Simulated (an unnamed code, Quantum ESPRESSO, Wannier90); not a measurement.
# straight Ru chain, spacing 2.25 Å: Wannier functions and conductance, part 2 of 6

Aim: a Wannier model and the conductance steps that follow from it, for this wire: straight Ru chain, spacing 2.25 Å.

Quantum ESPRESSO 7.5 and Wannier90 3.1.0; plane-wave DFT, LDA, GBRV ultrasoft pseudopotentials; cross-check by the unnamed code with PAW datasets.

So far. Step 2 (Ground state): The run needed 11 iterations to bring the estimated error under 1e-07 Ry.

## (6) Localisation, bands and conductance, with dis_win_max − E_F = 9.0

Level of this step: maximally localised Wannier functions and ballistic conductance; plane-wave DFT, LDA, GBRV ultrasoft pseudopotentials (Wannier90).

Input file wan_try.win:

```
num_wann = 9
num_bands = 37
num_iter = 200
num_print_cycles = 20
conv_tol = 1e-8
conv_window = 5
guiding_centres = true
dis_num_iter = 1500
dis_conv_tol = 1e-8
dis_win_min = -13.6431
dis_win_max = 6.3569
dis_froz_max = -1.1431
search_shells = 120
fermi_energy = -2.6431

transport = true
transport_mode = bulk
one_dim_axis = z
dist_cutoff = 17.9
dist_cutoff_mode = one_dim
tran_win_min = -4.0
tran_win_max = 2.0
tran_energy_step = 0.02

bands_plot = true
bands_num_points = 96
begin kpoint_path
G 0.0 0.0 0.0 Z 0.0 0.0 0.5
end kpoint_path

begin projections
Ru:s;p;d
end projections

begin unit_cell_cart
ang
  8.0000000000 0.0000000000 0.0000000000
  0.0000000000 8.0000000000 0.0000000000
  0.0000000000 0.0000000000 2.2500000000
end unit_cell_cart

begin atoms_frac
  Ru 0.0000000000 0.0000000000 0.0000000000
end atoms_frac

mp_grid = 1 1 16
begin kpoints
  0.0 0.0 0.0000000000
  0.0 0.0 0.0625000000
  0.0 0.0 0.1250000000
  0.0 0.0 0.1875000000
  0.0 0.0 0.2500000000
  0.0 0.0 0.3125000000
  0.0 0.0 0.3750000000
  0.0 0.0 0.4375000000
  0.0 0.0 0.5000000000
  0.0 0.0 0.5625000000
  0.0 0.0 0.6250000000
  0.0 0.0 0.6875000000
  0.0 0.0 0.7500000000
  0.0 0.0 0.8125000000
  0.0 0.0 0.8750000000
  0.0 0.0 0.9375000000
end kpoints
```

The run is started by

```
$ OMP_NUM_THREADS=1 wannier90.x wan_try > wan_try.run.log
```

What it wrote:

```text
+---------------------------------------------------+
             |                                                   |
             |                   WANNIER90                       |
             |                                                   |
             +---------------------------------------------------+
             |                                                   |
             |        Welcome to the Maximally-Localized         |
             |        Generalized Wannier Functions code         |
[...]
|  Wannier90 Developer Group:                       |
             |    Giovanni Pizzi    (EPFL)                       |
             |    Valerio Vitale    (Cambridge)                  |
             |    David Vanderbilt  (Rutgers University)         |
             |    Nicola Marzari    (EPFL)                       |
             |    Ivo Souza         (Universidad del Pais Vasco) |
             |    Arash A. Mostofi  (Imperial College London)    |
             |    Jonathan R. Yates (University of Oxford)       |
[...]
|  For the full list of Wannier90 3.x authors,      |
             |  please check the code documentation and the      |
             |  README on the GitHub page of the code            |
[...]
|  Please cite                                      |
[...]
|  [ref] "Wannier90 as a community code:            |
             |        new features and applications",            |
             |        G. Pizzi et al., J. Phys. Cond. Matt. 32,  |
             |        165902 (2020).                             |
[...]
|  in any publications arising from the use of      |
             |  this code. For the method please cite            |
[...]
|  [ref] "Maximally Localized Generalised Wannier   |
             |         Functions for Composite Energy Bands"     |
             |         N. Marzari and D. Vanderbilt              |
             |         Phys. Rev. B 56 12847 (1997)              |
[...]
|  [ref] "Maximally Localized Wannier Functions     |
             |         for Entangled Energy Bands"               |
             |         I. Souza, N. Marzari and D. Vanderbilt    |
             |         Phys. Rev. B 65 035109 (2001)             |
[...]
| Copyright (c) 1996-2020                           |
             |        The Wannier90 Developer Group and          |
             |        individual contributors                    |
[...]
|      Release: 3.1.0        5th March    2020      |
[...]
| This program is free software; you can            |
[...]
|                        Shell   # Nearest-Neighbours                        |
 |                        -----   --------------------                        |
 |                          1               2                                 |
 |                          5               4                                 |
[...]
| Completeness relation is fully satisfied [Eq. (B1), PRB 56, 12847 (1997)]  |
[...]
|                  b_k Vectors (Ang^-1) and Weights (Ang^2)                  |
 |                  ----------------------------------------                  |
 |            No.         b_k(x)      b_k(y)      b_k(z)        w_b           |
 |            ---        --------------------------------     --------        |
 |             1         0.000000    0.000000    0.174533    16.414032        |
 |             2         0.000000    0.000000   -0.174533    16.414032        |
 |             3         0.785398    0.000000    0.000000     0.810569        |
 |             4         0.000000    0.785398    0.000000     0.810569        |
 |             5         0.000000   -0.785398    0.000000     0.810569        |
 |             6        -0.785398    0.000000    0.000000     0.810569        |
[...]
|                           b_k Directions (Ang^-1)                          |
 |                           -----------------------                          |
 |            No.           x           y           z                         |
 |            ---        --------------------------------                     |
 |             1         0.000000    0.000000    0.174533                     |
 |             2         0.785398    0.000000    0.000000                     |
 |             3         0.000000    0.785398    0.000000                     |
[...]
 *============================================================================*

 Starting a new Wannier90 calculation ...

 Reading overlaps from wan_try.mmn

 Reading projections from wan_try.amn

 *------------------------------- DISENTANGLE --------------------------------*
 +----------------------------------------------------------------------------+
 |                              Energy  Windows                               |
 |                              ---------------                               |
 |                   Outer:  -13.64310  to    6.35690  (eV)                   |
 |                   Inner:  -13.64310  to   -1.14310  (eV)                   |
 +----------------------------------------------------------------------------+
 Error at k-point    7 ndimwin  8 num_wann  9
 Exiting.......
 dis_windows: Energy window contains fewer states than number of target WFs
[the rest left out]
[key lines of the parts left out:]
|  Fermi energy (eV)                         :            -2.643             |
```

The program refused the input before any cycle.

The fault put into the input: an outer window with fewer states than Wannier functions at some k (dis_win_max − E_F = 9.0).

The outer window must hold at least num_wann states at every k: widen it, with enough bands computed to fill it.

(Part 2 of 6 ends here.)

[Logs are printed without paths, hosts, clocks, repeated set-up lines and the standing remarks that a program may print on its own settings, such as how far it seeks lower states.]

[Hosts, paths, dates, database ids (printed as entryN), source tags and the programs' standing remarks are cut or masked in the printed files.]

[Maps of the electrostatic potential energy from the unnamed code leave out the sawtooth potential of an applied field or a dipole correction, so their vacuum need not be flat; planar profiles and work functions include it.]
